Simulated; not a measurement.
# Li2TeH2O (built on the sites of a database entry of LiHO): following an unstable mode, part 2 of 3

Which phase does Li2TeH2O (built on the sites of a database entry of LiHO) fall into along its unstable mode, and how much energy does it gain?

DFT PBEsol, scalar-relativistic, plane waves, PAW.

So far, highest frequency on the path or at a solved wavevector (cm⁻¹): step 2 (response at finite wavevector) 3565. Also lowest frequency on the path (cm⁻¹): step 2 -314.

The structure was built from a prototype and need not be the compound's stable phase.

## (3) The mode frozen in, largest atomic shift 0 Å

The mode followed lies at q = (-0.5, -0.5, 0) with frequency 314.1i cm⁻¹ and is 2-fold degenerate, the softest among the wavevectors solved. At small amplitude the distorted cell has space group no. 28 by a symmetry search on the positions. The undistorted cell that holds it gives the zero of energy on the same k mesh.

System of this step: Li2TeH2O (built on the sites of a database entry of LiHO). Symmetry: P4mm, No. 99, tetragonal system. Conventional cell: a = 4.245 Å, b = 4.245 Å, c = 4.281 Å, α = 90.00°, β = 90.00°, γ = 90.00°. Li has 2 O at 2.14 Å and 4 H at 2.25 to 2.48 Å and 2 Te at 2.81 Å nearest. Nearest to H lie 1 O at 0.98 Å. Nearest to H lie 1 Te at 1.69 Å. O has 1 H at 0.98 Å and 4 Li at 2.14 Å nearest. Nearest to Te lie 2 H at 1.69 to 2.59 Å and 4 Li at 2.81 Å. Farther neighbours and most contacts between anions are not listed.

Input file input.yaml:

```yaml
crystal:
  lattice:
    - [0.0, 0.0, -4.2805578995]
    - [-4.244766006, -4.244766006, 0.0]
    - [-4.244766006, 4.244766006, 0.0]
  atoms:
    - { symbol: Li, position: [0.8535469649, 0.0, 0.0] }
    - { symbol: Li, position: [0.8535469649, 0.5, 0.5] }
    - { symbol: Li, position: [0.8535469649, 0.0, 0.5] }
    - { symbol: Li, position: [0.8535469649, 0.5, 0.0] }
    - { symbol: H, position: [0.5521208443, 0.75, 0.25] }
    - { symbol: H, position: [0.5521208443, 0.25, 0.75] }
    - { symbol: H, position: [0.676827517, 0.25, 0.25] }
    - { symbol: H, position: [0.676827517, 0.75, 0.75] }
    - { symbol: O, position: [0.7814136015, 0.75, 0.25] }
    - { symbol: O, position: [0.7814136015, 0.25, 0.75] }
    - { symbol: Te, position: [0.2825441074, 0.25, 0.25] }
    - { symbol: Te, position: [0.2825441074, 0.75, 0.75] }
kpoints:
  mp_grid: { grid: [8, 6, 6] }
hamiltonian:
  xc: pbesol
scf:
  occupations: { method: gaussian, width: 0.01 }
output:
  forces: true
  stress: true
  eigenvalues: true
```

Command:

```
$ dft run input.yaml --threads 8 --pin off --max-ram 14336MiB --backend cpu --events-out ev --progress --plain --runs-dir out
```

Numbers of over 12 decimals in the logs are rounded to 6 here.

The log of the run:

```text
[...]
Crystal: 12 atoms, lattice volume = 154.255 Å³
Basis set: ecut = 420 eV, 3019 PW (Γ), exchange–correlation on 60×90×90 points (8 copies of the dense FFT grid, shifted against one another)
Bands: 42, of which v1, the nominal top of the filled ones, is band 30 counted from 1 (29 counted from 0)
Symmetry: 16 space group operations
[...]
k-point 0: bands = [... 26 lower, 3.6117, 3.6117, 4.3705, 4.3705, 4.8060, 4.9853, 7.7806, 8.1825, ... 5 higher]
  k-point 1: bands = [... 26 lower, 3.3867, 3.6339, 4.0065, 4.2737, 4.8785, 5.0094, 8.1078, 8.5836, ... 5 higher]
  k-point 2: bands = [... 26 lower, 2.9527, 3.2738, 3.7081, 4.0591, 4.9845, 5.0420, 8.8971, 9.3519, ... 5 higher]
  k-point 49: bands = [... 26 lower, 2.6935, 2.6935, 4.6210, 4.6210, 8.0029, 8.0029, 9.2532, 9.2532, ... 5 higher]
[key lines of the parts left out:]
SCF converged after 8 iterations
Free energy (F): -15804.331816 eV
Fermi energy:    4.713657 eV
P = ⅓ Tr σ = 0.0001 GPa (0.001 kbar)
```

It took 1.4 s on 8 threads of AMD EPYC 9R45, shared host; peak memory 0.76 GiB; 9.4 s of CPU time.

This step gave:

```yaml
pressure: 6.17e-5 GPa
gap_on_the_k_mesh: 0.1850 eV
energy_from_the_undistorted_cell: 0 meV/atom
```

The run ends at a pressure of 0.00 GPa, with forces up to 6.3e-4 eV/Å.

## (4) The mode frozen in, largest atomic shift 0.32 Å

The atoms are moved along the unstable eigenvector, the largest shift by 0.32 Å, with the cell fixed.

Input file input.yaml:

```yaml
crystal:
  lattice:
    - [0.0, 0.0, -4.2805578995]
    - [-4.244766006, -4.244766006, 0.0]
    - [-4.244766006, 4.244766006, 0.0]
  atoms:
    - { symbol: Li, position: [0.8465890571, 0.0, 0.0] }
    - { symbol: Li, position: [0.8605048727, 0.5, 0.5] }
    - { symbol: Li, position: [0.8605048727, 0.0, 0.5] }
    - { symbol: Li, position: [0.8465890571, 0.5, 0.0] }
    - { symbol: H, position: [0.5521208443, 0.75, 0.2453496666] }
    - { symbol: H, position: [0.5521208443, 0.25, 0.7546503334] }
    - { symbol: H, position: [0.676827517, 0.25, 0.3033066298] }
    - { symbol: H, position: [0.676827517, 0.75, 0.6966933702] }
    - { symbol: O, position: [0.7814136015, 0.75, 0.2464332042] }
    - { symbol: O, position: [0.7814136015, 0.25, 0.7535667958] }
    - { symbol: Te, position: [0.2825441074, 0.25, 0.2491089142] }
    - { symbol: Te, position: [0.2825441074, 0.75, 0.7508910858] }
kpoints:
  mp_grid: { grid: [8, 6, 6] }
hamiltonian:
  xc: pbesol
scf:
  occupations: { method: gaussian, width: 0.01 }
output:
  forces: true
  stress: true
  eigenvalues: true
```

The log of the run:

```text
[...]
Crystal: 12 atoms, lattice volume = 154.255 Å³
Basis set: ecut = 420 eV, 3019 PW (Γ), exchange–correlation on 60×90×90 points (8 copies of the dense FFT grid, shifted against one another)
Bands: 42, of which v1, the nominal top of the filled ones, is band 30 counted from 1 (29 counted from 0)
Symmetry: 4 space group operations
[...]
k-points: 80 of 288 (time reversal used)
[...]
k-point 0: bands = [... 26 lower, 3.5994, 3.6085, 4.2664, 4.3768, 4.9832, 5.0446, 7.7546, 8.1751, ... 5 higher]
  k-point 1: bands = [... 26 lower, 3.3810, 3.6307, 3.9708, 4.2784, 4.9892, 5.0841, 8.0779, 8.5820, ... 5 higher]
  k-point 2: bands = [... 26 lower, 2.9770, 3.3068, 3.7052, 4.0610, 5.0460, 5.1466, 8.8595, 9.3572, ... 5 higher]
  k-point 79: bands = [... 26 lower, 2.6951, 2.6951, 4.5947, 4.5947, 7.7289, 7.7289, 8.9117, 8.9117, ... 5 higher]
[key lines of the parts left out:]
SCF converged after 7 iterations
Free energy (F): -15804.355307 eV
Fermi energy:    4.789049 eV
P = ⅓ Tr σ = -0.3399 GPa (-3.399 kbar)
```

The job ended after 2 s (8 threads; peak memory 0.86 GiB; 15 s of CPU time).

Numbers from this step:

```
pressure                         : -0.3399 GPa
gap on the k-mesh                : 0.3884 eV
energy from the undistorted cell : -1.958 meV/atom
```

The energy, extrapolated to zero smearing, is -1.96 meV/atom against the undistorted cell.

The run ends at a pressure of -0.34 GPa, with forces up to 0.36 eV/Å.

## (5) Energy along the mode, all amplitudes (two of the runs are shown above)

An imaginary frequency means negative curvature, so the energy should fall and then rise again as anharmonic terms take over.

This step gave:

```yaml
depth_at_the_lowest_point_sampled: 1.958 meV/atom
largest_atomic_shift_at_that_point: 0.32 Å
```

Energy from the parent against largest atomic shift:

```tsv
largest atomic shift (Å)	energy from the parent (meV/atom)
0.000	0
0.040	-0.059
0.080	-0.232
0.140	-0.659
0.220	-1.37
0.320	-1.96
0.450	-0.901
0.600	4.99
```

Displacement at unit largest shift by atom:

```tsv
atom	x (Å)	y (Å)	z (Å)	size
Li1	0.000	0.000	0.093	0.093
Li2	0.000	0.000	-0.093	0.093
Li3	0.000	0.000	-0.093	0.093
Li4	0.000	0.000	0.093	0.093
H5	0.062	-0.062	0.000	0.088
H6	-0.062	0.062	0.000	0.088
H7	-0.707	0.707	0.000	1.000
H8	0.707	-0.707	0.000	1.000
O9	0.047	-0.047	0.000	0.066
O10	-0.047	0.047	0.000	0.066
Te11	0.012	-0.012	0.000	0.017
Te12	-0.012	0.012	0.000	0.017
```

The lowest of the steps tried is at 0.32 Å, 1.96 meV/atom below the parent; the bottom of the well need not coincide with a step.

## (6) Relaxing from the distorted cell

Starting from the lowest point found, all atoms and the cell are let go, so that strain and other modes of the same symmetry can join in.

input.yaml, as its differences from that of step 4:

```diff
@@ -28 +28,6 @@
   eigenvalues: true
+relax:
+  adjacent_minimum: "off"
+  f_tol: 0.002
+  max_steps: 120
+  cell: { stress_tol: 0.03 }
```

The log of the run:

```text
[...]
Crystal: 12 atoms, lattice volume = 154.255 Å³
Basis set: ecut = 420 eV, 3019 PW (Γ), exchange–correlation on 60×90×90 points (8 copies of the dense FFT grid, shifted against one another)
Bands: 42, of which v1, the nominal top of the filled ones, is band 30 counted from 1 (29 counted from 0)
Symmetry: 4 space group operations
[...]
k-points: 80 of 288 (time reversal used)
[...]
SCF iter   1: F=—  HF=-15804.381452 eV  |F-HF|=—  |Δ(HF+E_count)|=         —  Δρ=7.28e-3  dr2=7.42e-2  ethr=1.77e-3  ⟨swp⟩=8.0  Hψ=16779  notcnv=0  defer=47
[...]
SCF iter   7: F=-15804.355307 eV  HF=-15804.355307 eV  |F-HF|=1.50e-8  |Δ(HF+E_count)|=   6.53e-7  Δρ=6.99e-6  dr2=9.22e-8  ethr=1.67e-10  ⟨swp⟩=10.8  Hψ=18388  notcnv=0
SCF 1 converged in 7 iterations: F = -15804.355307 eV  dr2 = 9.22e-8
[...]
relax step   1: F+E_penalty+E_count = -15804.35530722 eV  Δ(F+E_penalty+E_count) = +0.000e0 eV  max|allowed force component| = 3.338e-1 eV/Å  Δτ_max = 0.0000 Å  P = -0.340 GPa  Ω = 154.255 Å³  (7 SCF iters, dr2 threshold 1.00e-7 eV, accepted)
Crystal: 12 atoms, lattice volume = 153.060 Å³
Basis set: ecut = 420 eV, 2997 PW (Γ), exchange–correlation on 60×90×90 points (8 copies of the dense FFT grid, shifted against one another)
[...]
SCF iter   6: F=-15804.359228 eV  HF=-15804.359228 eV  |F-HF|=6.81e-7  |Δ(HF+E_count)|=   7.33e-6  Δρ=2.72e-5  dr2=1.13e-6  ethr=2.00e-9  ⟨swp⟩=5.2  Hψ=16490  notcnv=0
SCF 2 converged in 6 iterations: F = -15804.359228 eV  dr2 = 1.13e-6
[...]
relax step   2: F+E_penalty+E_count = -15804.35922824 eV  Δ(F+E_penalty+E_count) = -3.921e-3 eV  max|allowed force component| = 2.097e-1 eV/Å  Δτ_max = 0.1701 Å  P = +0.355 GPa  Ω = 153.060 Å³  energy of the carried Pulay correction = +1.826e-3 eV  (6 SCF iters, dr2 threshold 1.20e-6 eV, accepted)
Crystal: 12 atoms, lattice volume = 154.679 Å³
Basis set: ecut = 420 eV, 3021 PW (Γ), exchange–correlation on 60×90×90 points (8 copies of the dense FFT grid, shifted against one another)
[...]
SCF iter   7: F=-15804.405539 eV  HF=-15804.405539 eV  |F-HF|=1.81e-8  |Δ(HF+E_count)|=   7.25e-7  Δρ=6.01e-6  dr2=8.71e-8  ethr=2.00e-9  ⟨swp⟩=6.8  Hψ=13909  notcnv=0
SCF 3 converged in 7 iterations: F = -15804.405539 eV  dr2 = 8.71e-8
relax step   3: F+E_penalty+E_count = -15804.40553907 eV  Δ(F+E_penalty+E_count) = -4.631e-2 eV  max|allowed force component| = 1.046e-1 eV/Å  Δτ_max = 0.0925 Å  P = +0.095 GPa  Ω = 154.679 Å³  energy of the carried Pulay correction = -6.464e-4 eV  (7 SCF iters, dr2 threshold 1.20e-6 eV, accepted)
[... from here on, the SCF cycles and remarks between the steps are left out ...]
relax step   4: F+E_penalty+E_count = -15804.45145586 eV  Δ(F+E_penalty+E_count) = -4.592e-2 eV  max|allowed force component| = 1.765e-1 eV/Å  Δτ_max = 0.1353 Å  P = -0.058 GPa  Ω = 155.607 Å³  energy of the carried Pulay correction = -2.051e-3 eV  (6 SCF iters, dr2 threshold 6.84e-7 eV, accepted)
relax step   5: F+E_penalty+E_count = -15804.54219784 eV  Δ(F+E_penalty+E_count) = -9.074e-2 eV  max|allowed force component| = 4.390e-1 eV/Å  Δτ_max = 0.1953 Å  P = -0.427 GPa  Ω = 156.628 Å³  energy of the carried Pulay correction = -3.588e-3 eV  (6 SCF iters, dr2 threshold 1.20e-6 eV, accepted)
relax step   6: F+E_penalty+E_count = -15804.64281396 eV  Δ(F+E_penalty+E_count) = -1.006e-1 eV  max|allowed force component| = 7.122e-1 eV/Å  Δτ_max = 0.1952 Å  P = -0.797 GPa  Ω = 157.447 Å³  energy of the carried Pulay correction = -4.813e-3 eV  (6 SCF iters, dr2 threshold 1.20e-6 eV, accepted)
relax step   7: F+E_penalty+E_count = -15804.79154502 eV  Δ(F+E_penalty+E_count) = -1.487e-1 eV  max|allowed force component| = 5.994e-1 eV/Å  Δτ_max = 0.1961 Å  P = -0.648 GPa  Ω = 157.510 Å³  energy of the carried Pulay correction = -4.907e-3 eV  (6 SCF iters, dr2 threshold 1.20e-6 eV, accepted)
relax step   8: F+E_penalty+E_count = -15804.94295558 eV  Δ(F+E_penalty+E_count) = -1.514e-1 eV  max|allowed force component| = 2.381e-1 eV/Å  Δτ_max = 0.1950 Å  P = -0.125 GPa  Ω = 157.212 Å³  energy of the carried Pulay correction = -4.461e-3 eV  (7 SCF iters, dr2 threshold 1.20e-6 eV, accepted)
relax step   9: F+E_penalty+E_count = -15805.02969097 eV  Δ(F+E_penalty+E_count) = -8.674e-2 eV  max|allowed force component| = 2.388e-1 eV/Å  Δτ_max = 0.1948 Å  P = -0.331 GPa  Ω = 157.134 Å³  energy of the carried Pulay correction = -4.345e-3 eV  (6 SCF iters, dr2 threshold 1.20e-6 eV, accepted)
relax step  10: F+E_penalty+E_count = -15805.16934647 eV  Δ(F+E_penalty+E_count) = -1.397e-1 eV  max|allowed force component| = 3.512e-1 eV/Å  Δτ_max = 0.2000 Å  P = -0.261 GPa  Ω = 155.593 Å³  energy of the carried Pulay correction = -2.030e-3 eV  (7 SCF iters, dr2 threshold 1.20e-6 eV, accepted)
relax step  11: F+E_penalty+E_count = -15805.23756270 eV  Δ(F+E_penalty+E_count) = -6.822e-2 eV  max|allowed force component| = 4.783e-1 eV/Å  Δτ_max = 0.1939 Å  P = -0.570 GPa  Ω = 154.945 Å³  energy of the carried Pulay correction = -1.049e-3 eV  (6 SCF iters, dr2 threshold 1.20e-6 eV, accepted)
relax step  12: F+E_penalty+E_count = -15805.34536764 eV  Δ(F+E_penalty+E_count) = -1.078e-1 eV  max|allowed force component| = 2.023e-1 eV/Å  Δτ_max = 0.2000 Å  P = -0.160 GPa  Ω = 154.757 Å³  energy of the carried Pulay correction = -7.641e-4 eV  (6 SCF iters, dr2 threshold 1.20e-6 eV, accepted)
relax step  13: F+E_penalty+E_count = -15805.42777070 eV  Δ(F+E_penalty+E_count) = -8.240e-2 eV  max|allowed force component| = 1.421e-1 eV/Å  Δτ_max = 0.1915 Å  P = -0.107 GPa  Ω = 155.205 Å³  energy of the carried Pulay correction = -1.443e-3 eV  (6 SCF iters, dr2 threshold 1.20e-6 eV, accepted)
relax step  14: F+E_penalty+E_count = -15805.49586267 eV  Δ(F+E_penalty+E_count) = -6.809e-2 eV  max|allowed force component| = 1.825e-1 eV/Å  Δτ_max = 0.1914 Å  P = -0.182 GPa  Ω = 154.674 Å³  energy of the carried Pulay correction = -6.382e-4 eV  (7 SCF iters, dr2 threshold 1.20e-6 eV, accepted)
relax step  15: F+E_penalty+E_count = -15805.50258632 eV  Δ(F+E_penalty+E_count) = -6.724e-3 eV  max|allowed force component| = 3.238e-2 eV/Å  Δτ_max = 0.0729 Å  P = -0.022 GPa  Ω = 153.975 Å³  energy of the carried Pulay correction = +4.259e-4 eV  (6 SCF iters, dr2 threshold 1.20e-6 eV, accepted)
relax step  16: F+E_penalty+E_count = -15805.50546496 eV  Δ(F+E_penalty+E_count) = -2.879e-3 eV  max|allowed force component| = 1.861e-2 eV/Å  Δτ_max = 0.0283 Å  P = -0.033 GPa  Ω = 154.077 Å³  energy of the carried Pulay correction = +2.703e-4 eV  (6 SCF iters, dr2 threshold 4.19e-7 eV, accepted)
relax step  17: F+E_penalty+E_count = -15805.50566773 eV  Δ(F+E_penalty+E_count) = -2.028e-4 eV  max|allowed force component| = 2.271e-2 eV/Å  Δτ_max = 0.0151 Å  P = +0.035 GPa  Ω = 153.961 Å³  energy of the carried Pulay correction = +4.474e-4 eV  (6 SCF iters, dr2 threshold 4.83e-8 eV, accepted)
relax step  18: F+E_penalty+E_count = -15805.50598453 eV  Δ(F+E_penalty+E_count) = -3.168e-4 eV  max|allowed force component| = 2.802e-2 eV/Å  Δτ_max = 0.0148 Å  P = -0.024 GPa  Ω = 153.883 Å³  energy of the carried Pulay correction = +5.673e-4 eV  (6 SCF iters, dr2 threshold 3.22e-8 eV, accepted)
relax step  19: F+E_penalty+E_count = -15805.50606713 eV  Δ(F+E_penalty+E_count) = -8.260e-5 eV  max|allowed force component| = 1.653e-2 eV/Å  Δτ_max = 0.0036 Å  P = -0.012 GPa  Ω = 153.944 Å³  energy of the carried Pulay correction = +4.737e-4 eV  (5 SCF iters, dr2 threshold 4.91e-8 eV, accepted)
relax step  20: F+E_penalty+E_count = -15805.50606234 eV  Δ(F+E_penalty+E_count) = +4.783e-6 eV  max|allowed force component| = 2.649e-4 eV/Å  Δτ_max = 0.0008 Å  P = -0.000 GPa  Ω = 153.952 Å³  energy of the carried Pulay correction = +4.607e-4 eV  (4 SCF iters, dr2 threshold 1.71e-8 eV, accepted)
relax step  21: F+E_penalty+E_count = -15805.53023283 eV  Δ(F+E_penalty+E_count) = -2.417e-2 eV  max|allowed force component| = 1.626e-2 eV/Å  Δτ_max = 0.0000 Å  P = +0.176 GPa  Ω = 153.952 Å³  stress off target by 6.16e-1 GPa  SCF on the basis re-selected at this cell (its energy is not comparable with the rows above)  (7 SCF iters)
relax step  22: F+E_penalty+E_count = -15805.53481180 eV  Δ(F+E_penalty+E_count) = -4.579e-3 eV  max|allowed force component| = 2.051e-2 eV/Å  Δτ_max = 0.0160 Å  P = +0.004 GPa  Ω = 155.300 Å³  energy of the carried Pulay correction = -1.485e-3 eV  (6 SCF iters, dr2 threshold 9.47e-7 eV, accepted)
relax step  23: F+E_penalty+E_count = -15805.53458634 eV  Δ(F+E_penalty+E_count) = +2.255e-4 eV  max|allowed force component| = 2.572e-2 eV/Å  Δτ_max = 0.0237 Å  P = +0.020 GPa  Ω = 155.654 Å³  energy of the carried Pulay correction = -1.847e-3 eV  (6 SCF iters, dr2 threshold 2.63e-8 eV, accepted)
relax step  24: F+E_penalty+E_count = -15805.53501414 eV  Δ(F+E_penalty+E_count) = -4.278e-4 eV  max|allowed force component| = 2.121e-3 eV/Å  Δτ_max = 0.0101 Å  P = -0.000 GPa  Ω = 155.552 Å³  energy of the carried Pulay correction = -1.728e-3 eV  (6 SCF iters, dr2 threshold 4.14e-8 eV, accepted)
relax step  25: F+E_penalty+E_count = -15805.53502245 eV  Δ(F+E_penalty+E_count) = -8.311e-6 eV  max|allowed force component| = 3.067e-4 eV/Å  Δτ_max = 0.0011 Å  P = -0.000 GPa  Ω = 155.542 Å³  energy of the carried Pulay correction = -1.724e-3 eV  (6 SCF iters, dr2 threshold 2.81e-10 eV, accepted)
relax step  26: F+E_penalty+E_count = -15805.53751392 eV  Δ(F+E_penalty+E_count) = -2.491e-3 eV  max|allowed force component| = 1.143e-3 eV/Å  Δτ_max = 0.0000 Å  P = +0.023 GPa  Ω = 155.542 Å³  stress off target by 7.37e-2 GPa  SCF on the basis re-selected at this cell (its energy is not comparable with the rows above)  (6 SCF iters)
relax step  27: F+E_penalty+E_count = -15805.53740735 eV  Δ(F+E_penalty+E_count) = +1.066e-4 eV  max|allowed force component| = 5.382e-4 eV/Å  Δτ_max = 0.0022 Å  P = +0.005 GPa  Ω = 155.716 Å³  energy of the carried Pulay correction = -1.971e-4 eV  (6 SCF iters, dr2 threshold 1.36e-8 eV, accepted)
[...]
SCF iter   5: F=-15805.537595 eV  HF=-15805.537595 eV  |F-HF|=3.46e-11  |Δ(HF+E_count)|=  7.28e-12  Δρ=1.25e-7  dr2=2.27e-11  ethr=1.00e-12  ⟨swp⟩=5.3  Hψ=10511  notcnv=0
SCF 28 converged in 5 iterations: F = -15805.537595 eV  dr2 = 2.27e-11
relax step  28: F+E_penalty+E_count = -15805.53759451 eV  Δ(F+E_penalty+E_count) = -1.872e-4 eV  max|allowed force component| = 4.179e-4 eV/Å  Δτ_max = 0.0000 Å  P = +0.005 GPa  Ω = 155.716 Å³  stress off target by 1.92e-2 GPa  SCF on the basis re-selected at this cell (its energy is not comparable with the rows above)  (5 SCF iters)
[...]
SCF converged after 5 iterations
Free energy (F): -15805.537595 eV
[...]
Internal energy: -15805.537595 eV  (E = F + TS)
E sigma→0 (E₀):  -15805.537595 eV
Fermi energy:    5.415772 eV
[...]
--- Forces (eV/Å), atoms counted from 1 ---
  atom   1  Li    -0.00000000     0.00000000     0.00017254
  atom   2  Li    -0.00000000     0.00000000     0.00006346
  atom   3  Li     0.00000000    -0.00000000     0.00006346
  atom   4  Li     0.00000000    -0.00000000     0.00017254
  atom   5  H     -0.00008217     0.00008217    -0.00007026
  atom   6  H      0.00008217    -0.00008217    -0.00007026
  atom   7  H      0.00018077    -0.00018077     0.00013257
  atom   8  H     -0.00018077     0.00018077     0.00013257
  atom   9  O      0.00002503    -0.00002503    -0.00041799
  atom  10  O     -0.00002503     0.00002503    -0.00041799
  atom  11  Te     0.00012775    -0.00012775     0.00011941
  atom  12  Te    -0.00012775     0.00012775     0.00011941
  max |Σ_I F_I| component: 5.29e-7 eV/Å
--- Stress (GPa, compression-positive) ---
       -0.001641      -0.002964       0.000000
       -0.002964      -0.001641       0.000000
        0.000000       0.000000       0.019208
  P = ⅓ Tr σ = 0.0053 GPa (0.053 kbar)
--- Band table (eV; the first three rows and the last of 80) ---
  k-point 0: bands = [... 26 lower, 3.0424, 3.1376, 3.9768, 4.9707, 5.8608, 6.8003, 7.4153, 7.6756, ... 8 higher]
  k-point 1: bands = [... 26 lower, 3.0987, 3.1537, 3.8660, 4.7108, 6.0454, 7.2789, 7.6009, 7.8427, ... 8 higher]
  k-point 2: bands = [... 26 lower, 3.2195, 3.2831, 3.6225, 4.1753, 6.6900, 7.7103, 8.0547, 8.7997, ... 8 higher]
  k-point 79: bands = [... 26 lower, 3.4704, 3.4704, 4.2826, 4.2826, 7.9593, 7.9593, 8.7274, 8.7274, ... 8 higher]
--- Relaxed structure (25 steps of the walk, 25 accepted, 3 SCFs on fresh bases) ---
  F+E_penalty+E_count = -15805.53759451 eV   max|allowed force component| = 4.179e-4 eV/Å   (the final SCF, on the basis selected at the relaxed cell)
  cell:  # Å, volume = 155.7165 Å³
    - [-7.986671984119937e-17, -2.0248940980414997e-18, -4.838533]
    - [-4.047730, -4.047730, -8.120687704431444e-17]
    - [-3.975386, 3.975386, -7.719095116039142e-17]
  atoms:
    - { symbol: Li, position: [0.915539, 7.02561798617242e-18, 7.923848332560886e-18] }
    - { symbol: Li, position: [0.906303, 0.500000, 0.5] }
    - { symbol: Li, position: [0.906303, -9.167931653881452e-18, 0.5] }
    - { symbol: Li, position: [0.915539, 0.5, -8.963562078665426e-18] }
    - { symbol: H, position: [0.645845, 0.750000, 0.253416] }
    - { symbol: H, position: [0.645845, 0.250000, 0.746584] }
    - { symbol: H, position: [0.318075, 0.250000, 0.528676] }
    - { symbol: H, position: [0.318075, 0.750000, 0.471324] }
    - { symbol: O, position: [0.848503, 0.750000, 0.252857] }
    - { symbol: O, position: [0.848503, 0.250000, 0.747143] }
    - { symbol: Te, position: [0.365734, 0.250000, 0.231455] }
    - { symbol: Te, position: [0.365734, 0.75, 0.768545] }
```

It took 54 s on 8 threads; peak memory 0.96 GiB; 6.8 min of CPU time.

(Continued in part 3 of 3.)

[Logs are printed without paths, hosts, clocks, repeated set-up lines and the standing remarks that a program may print on its own settings, such as how far it seeks lower states.]

[Hosts, paths, dates, database ids (printed as entryN), source tags and the programs' standing remarks are cut or masked in the printed files.]
